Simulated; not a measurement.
# What CsPbCl3 (model cell, started as cubic perovskite with Pb in the octahedra) distorts into, part 2 of 3

Aim: this structure of CsPbCl3 (model cell, started as cubic perovskite with Pb in the octahedra) is to be tested for unstable modes, and one is followed downhill.

DFT PBEsol, scalar-relativistic, plane waves, PAW.

So far. Step 4 (The mode frozen in, largest atomic shift 0.22 Å): The run ends at a pressure of 0.04 GPa, with forces up to 0.026 eV/Å. Step 5 (Energy along the mode, all amplitudes (two of the runs …): The lowest of the steps tried is at 0.22 Å, 1.13 meV/atom below the parent; the bottom of the well need not coincide with a step.

## Step 6: Relaxing from the distorted cell

Starting from the lowest point found, all atoms and the cell are let go, so that strain and other modes of the same symmetry can join in.

input.yaml reads:

```yaml
crystal:
  lattice:
    - [5.6255042697, 0.0, 0.0]
    - [0.0, 5.6255042697, 0.0]
    - [0.0, 0.0, 5.6255042697]
  atoms:
    - { symbol: Cs, position: [0.0, -0.0303392, 0.0] }
    - { symbol: Pb, position: [0.5, 0.5052158253, 0.5] }
    - { symbol: Cl, position: [0.5, 0.5391076052, 0.0] }
    - { symbol: Cl, position: [0.5, 0.0050436354, 0.5] }
    - { symbol: Cl, position: [0.0, 0.5391076052, 0.5] }
kpoints:
  mp_grid: { grid: [4, 4, 4] }
hamiltonian:
  xc: pbesol
scf:
  occupations: { method: fixed }
output:
  forces: true
  stress: true
  eigenvalues: true
relax:
  adjacent_minimum: "off"
  f_tol: 0.002
  max_steps: 120
  cell: { stress_tol: 0.03 }
```

Started as:

```console
$ dft run input.yaml --threads 8 --pin off --max-ram 14336MiB --backend cpu --events-out ev --progress --plain --runs-dir out
```

Numbers of over 12 decimals in the logs are rounded to 6 here.

The program printed:

```text
[...]
Crystal: 5 atoms, lattice volume = 178.026 Å³
Basis set: ecut = 420 eV, 3431 PW (Γ), exchange–correlation on 80×80×80 points (8 copies of the dense FFT grid, shifted against one another)
Bands: 27, of which v1, the nominal top of the filled ones, is band 22 counted from 1 (21 counted from 0)
Symmetry: 8 space group operations
[...]
k-points: 18 of 64 (time reversal used)
[...]
SCF iter   1: F=—  HF=-20530.614931 eV  |F-HF|=—  |Δ(HF+E_count)|=         —  Δρ=2.97e-3  dr2=2.47e-2  ethr=1.77e-3  ⟨swp⟩=5.1  Hψ=2025  notcnv=0  defer=49
[...]
SCF iter   6: F=-20530.607030 eV  HF=-20530.607030 eV  |F-HF|=1.24e-8  |Δ(HF+E_count)|=   1.05e-6  Δρ=2.20e-6  dr2=1.33e-8  ethr=2.27e-10  ⟨swp⟩=13.3  Hψ=3070  notcnv=0
SCF 1 converged in 6 iterations: F = -20530.607030 eV  dr2 = 1.33e-8
[...]
relax step   1: F+E_penalty+E_count = -20530.60703013 eV  Δ(F+E_penalty+E_count) = +0.000e0 eV  max|allowed force component| = 2.612e-2 eV/Å  Δτ_max = 0.0000 Å  P = +0.042 GPa  Ω = 178.026 Å³  (6 SCF iters, dr2 threshold 1.00e-7 eV, accepted)
Crystal: 5 atoms, lattice volume = 178.320 Å³
[...]
iter 1 solved again at ethr=1.38e-6 eV; its pass at ethr=3.10e-3 eV (dr2=6.07e-4 eV) is discarded
[...]
SCF iter   5: F=-20530.608017 eV  HF=-20530.608017 eV  |F-HF|=2.44e-8  |Δ(HF+E_count)|=   2.93e-7  Δρ=2.77e-6  dr2=1.66e-8  ethr=2.60e-10  ⟨swp⟩=11.1  Hψ=3057  notcnv=0
SCF 2 converged in 5 iterations: F = -20530.608017 eV  dr2 = 1.66e-8
relax step   2: F+E_penalty+E_count = -20530.60801681 eV  Δ(F+E_penalty+E_count) = -9.867e-4 eV  max|allowed force component| = 2.060e-2 eV/Å  Δτ_max = 0.0126 Å  P = +0.021 GPa  Ω = 178.320 Å³  energy of the carried Pulay correction = -8.518e-6 eV  (5 SCF iters, dr2 threshold 1.15e-7 eV, accepted)
Crystal: 5 atoms, lattice volume = 178.647 Å³
Basis set: ecut = 420 eV, 3439 PW (Γ), exchange–correlation on 80×80×80 points (8 copies of the dense FFT grid, shifted against one another)
[...]
SCF iter   6: F=-20530.608538 eV  HF=-20530.608538 eV  |F-HF|=3.29e-9  |Δ(HF+E_count)|=   8.92e-8  Δρ=8.48e-7  dr2=1.88e-9  ethr=6.03e-11  ⟨swp⟩=10.6  Hψ=2867  notcnv=0
SCF 3 converged in 6 iterations: F = -20530.608538 eV  dr2 = 1.88e-9
relax step   3: F+E_penalty+E_count = -20530.60853825 eV  Δ(F+E_penalty+E_count) = -5.214e-4 eV  max|allowed force component| = 1.318e-2 eV/Å  Δτ_max = 0.0224 Å  P = +0.002 GPa  Ω = 178.647 Å³  energy of the carried Pulay correction = -1.801e-5 eV  (6 SCF iters, dr2 threshold 2.65e-8 eV, accepted)
[...]
relax step   4: F+E_penalty+E_count = -20530.60893165 eV  Δ(F+E_penalty+E_count) = -3.934e-4 eV  max|allowed force component| = 1.186e-2 eV/Å  Δτ_max = 0.0229 Å  P = -0.037 GPa  Ω = 178.999 Å³  energy of the carried Pulay correction = -2.819e-5 eV  (6 SCF iters, dr2 threshold 1.08e-8 eV, accepted)
[...]
relax step   5: F+E_penalty+E_count = -20530.60908282 eV  Δ(F+E_penalty+E_count) = -1.512e-4 eV  max|allowed force component| = 5.653e-3 eV/Å  Δτ_max = 0.0368 Å  P = +0.036 GPa  Ω = 178.771 Å³  energy of the carried Pulay correction = -2.161e-5 eV  (6 SCF iters, dr2 threshold 1.07e-8 eV, accepted)
[...]
relax step   6: F+E_penalty+E_count = -20530.60914163 eV  Δ(F+E_penalty+E_count) = -5.881e-5 eV  max|allowed force component| = 8.462e-4 eV/Å  Δτ_max = 0.0089 Å  P = +0.003 GPa  Ω = 178.938 Å³  energy of the carried Pulay correction = -2.643e-5 eV  (6 SCF iters, dr2 threshold 4.56e-9 eV, accepted)
[...]
relax step   7: F+E_penalty+E_count = -20530.60914337 eV  Δ(F+E_penalty+E_count) = -1.732e-6 eV  max|allowed force component| = 1.732e-4 eV/Å  Δτ_max = 0.0022 Å  P = +0.001 GPa  Ω = 178.942 Å³  energy of the carried Pulay correction = -2.654e-5 eV  (7 SCF iters, accepted)
[...]
SCF iter   1: F=—  HF=-20530.609176 eV  |F-HF|=—  |Δ(HF+E_count)|=         —  Δρ=7.88e-6  dr2=8.12e-9  ethr=1.35e-7  ⟨swp⟩=3.2  Hψ=3496  notcnv=0  defer=52
eigensolver tolerance schedule: the retry pair's looser diagonalisation over-reported the residual by 7298.90 of it (diagonalisation noise at 0.46 of the residual, at the tolerance the schedule requests for it); recorded, not acted on — ethr = c·dr2/N_el stays at c = 1.0e-1
[...]
SCF iter   2: F=—  HF=-20530.609171 eV  |F-HF|=—  |Δ(HF+E_count)|=   5.05e-6  Δρ=3.96e-6  dr2=1.68e-9  ethr=1.84e-11  ⟨swp⟩=3.0  Hψ=1069  notcnv=0  defer=49
[...]
SCF iter   4: F=-20530.609172 eV  HF=-20530.609172 eV  |F-HF|=1.09e-11  |Δ(HF+E_count)|=   2.88e-8  Δρ=2.55e-8  dr2=6.86e-13  ethr=1.00e-12  ⟨swp⟩=14.7  Hψ=3483  notcnv=0
SCF 8 converged in 4 iterations: F = -20530.609172 eV  dr2 = 6.86e-13
relax step   8: F+E_penalty+E_count = -20530.60917207 eV  Δ(F+E_penalty+E_count) = -2.870e-5 eV  max|allowed force component| = 1.724e-4 eV/Å  Δτ_max = 0.0000 Å  P = +0.001 GPa  Ω = 178.942 Å³  stress off target by 6.60e-4 GPa  SCF on the basis re-selected at this cell (its energy is not comparable with the rows above)  (4 SCF iters)
basis re-selected at this cell: Δ(F+E_penalty+E_count) = -2.870e-5 eV, ΔP = +0.000 GPa vs the last step (what re-selecting the basis moved, of the pressure what is left beyond the Pulay correction that the steps carried, after the strain that the cell walked since its last selection, with what the two solves' SCF thresholds leave and, on support functions, any second-order correction that the steps lacked; it is no m [...]
SCF converged after 4 iterations
Free energy (F): -20530.609172 eV
[...]
Internal energy: -20530.609172 eV  (E = F + TS)
E sigma→0 (E₀):  -20530.609172 eV
Fermi energy:    3.595250 eV
[...]
--- Forces (eV/Å), atoms counted from 1 ---
  atom   1  Cs    -0.00000000     0.00001349     0.00000000
  atom   2  Pb    -0.00000000    -0.00017237     0.00000000
  atom   3  Cl     0.00000000     0.00002981     0.00000000
  atom   4  Cl     0.00000000     0.00009945     0.00000000
  atom   5  Cl    -0.00000000     0.00002981     0.00000000
  max |Σ_I F_I| component: 1.96e-7 eV/Å
--- Stress (GPa, compression-positive) ---
        0.000660      -0.000000       0.000000
       -0.000000       0.000474       0.000000
        0.000000       0.000000       0.000660
  P = ⅓ Tr σ = 0.0006 GPa (0.006 kbar)
--- Band table (eV; the first three rows and the last of 18) ---
  k-point 0: bands = [... 18 lower, 1.2256, 1.3437, 1.3859, 1.3859, 7.1014, 8.2219, 8.2503, 8.9359, ... 1 higher]
  k-point 1: bands = [... 18 lower, 1.2283, 1.2842, 1.3453, 1.4874, 7.5594, 8.1584, 8.5525, 8.6854, ... 1 higher]
  k-point 2: bands = [... 18 lower, 1.2551, 1.2750, 1.3040, 2.0969, 6.7022, 8.3929, 8.7746, 8.9408, ... 1 higher]
  k-point 17: bands = [... 18 lower, 1.6081, 1.6817, 1.6817, 3.5953, 5.6450, 5.6450, 5.7524, 8.8324, ... 1 higher]
--- Relaxed structure (7 steps of the walk, 7 accepted, 1 SCFs on fresh bases) ---
  F+E_penalty+E_count = -20530.60917207 eV   max|allowed force component| = 1.724e-4 eV/Å   (the final SCF, on the basis selected at the relaxed cell)
  cell:  # Å, volume = 178.9417 Å³
    - [5.623407, 0, 0.0]
    - [0, 5.658646, 0.0]
    - [0.0, 0.0, 5.623407]
  atoms:
    - { symbol: Cs, position: [0, -0.045210, 0.0] }
    - { symbol: Pb, position: [0.500000, 0.508595, 0.500000] }
    - { symbol: Cl, position: [0.500000, 0.543162, 0.0] }
    - { symbol: Cl, position: [0.500000, 0.00842596, 0.500000] }
    - { symbol: Cl, position: [0, 0.543162, 0.500000] }
```

Run time: 46 s. Hardware: 8 threads of AMD EPYC 7R43, shared host; peak memory 0.68 GiB.

Step by step:

| step | energy less that of the first step (eV) | largest force component (eV/Å) | pressure (GPa) | volume (Å³) |
| --- | --- | --- | --- | --- |
| 1 | 0.0000 | 0.0261 | 0.04 | 178.03 |
| 2 | -0.0010 | 0.0206 | 0.02 | 178.32 |
| 3 | -0.0015 | 0.0132 | 0.00 | 178.65 |
| 4 | -0.0019 | 0.0119 | -0.04 | 179.00 |
| 5 | -0.0021 | 0.0057 | 0.04 | 178.77 |
| 6 | -0.0021 | 0.0008 | 0.00 | 178.94 |
| 7 | -0.0021 | 0.0002 | 0.00 | 178.94 |
| 8* | -0.0021 | 0.0002 | 0.00 | 178.94 |

Relaxation steps marked * repeat the geometry before them on a plane-wave basis chosen anew for their cell, so energy and pressure can jump there.

Forces are held to the 8 operations that the run works with; a distortion that breaks them can't arise in this run.

| conventional cell, symmetrised | before | after | change |
| --- | --- | --- | --- |
| a (Å) | 5.626 | 5.623 | -0.0 % |
| b (Å) | 5.626 | 5.623 | -0.0 % |
| c (Å) | 5.626 | 5.659 | +0.6 % |
| volume (Å³/atom) | 35.61 | 35.79 | +0.5 % |

The atoms that moved most (Å, as changes of fractional coordinates times the final cell):

| atom | dx | dy | dz | length |
| --- | --- | --- | --- | --- |
| Cs1 | 0.000 | -0.084 | 0.000 | 0.084 |
| Cl3 | 0.000 | 0.023 | 0.000 | 0.023 |
| Cl5 | 0.000 | 0.023 | 0.000 | 0.023 |
| Cl4 | 0.000 | 0.019 | 0.000 | 0.019 |
| Pb2 | 0.000 | 0.019 | 0.000 | 0.019 |

Final coordinates:

```xyz
5
Lattice="5.6234 0.0000 0.0000 0.0000 5.6586 0.0000 0.0000 0.0000 5.6234" Properties=species:S:1:pos:R:3 pbc="T T T"
Cs    0.0000   -0.2558    0.0000
Pb    2.8117    2.8780    2.8117
Cl    2.8117    3.0736    0.0000
Cl    2.8117    0.0477    2.8117
Cl    0.0000    3.0736    2.8117
```

Numbers from this step:

* pressure: 5.98e-4 GPa
* gap on the k-mesh: 2.050 eV
* volume per atom: 35.79 Å³

The distorted start has space group P4mm; the relaxation ends in P4mm.

(Continued in part 3 of 3.)

[Logs are printed without paths, hosts, clocks, repeated set-up lines and the standing remarks that a program may print on its own settings, such as how far it seeks lower states.]

[Hosts, paths, dates, database ids (printed as entryN), source tags and the programs' standing remarks are cut or masked in the printed files.]
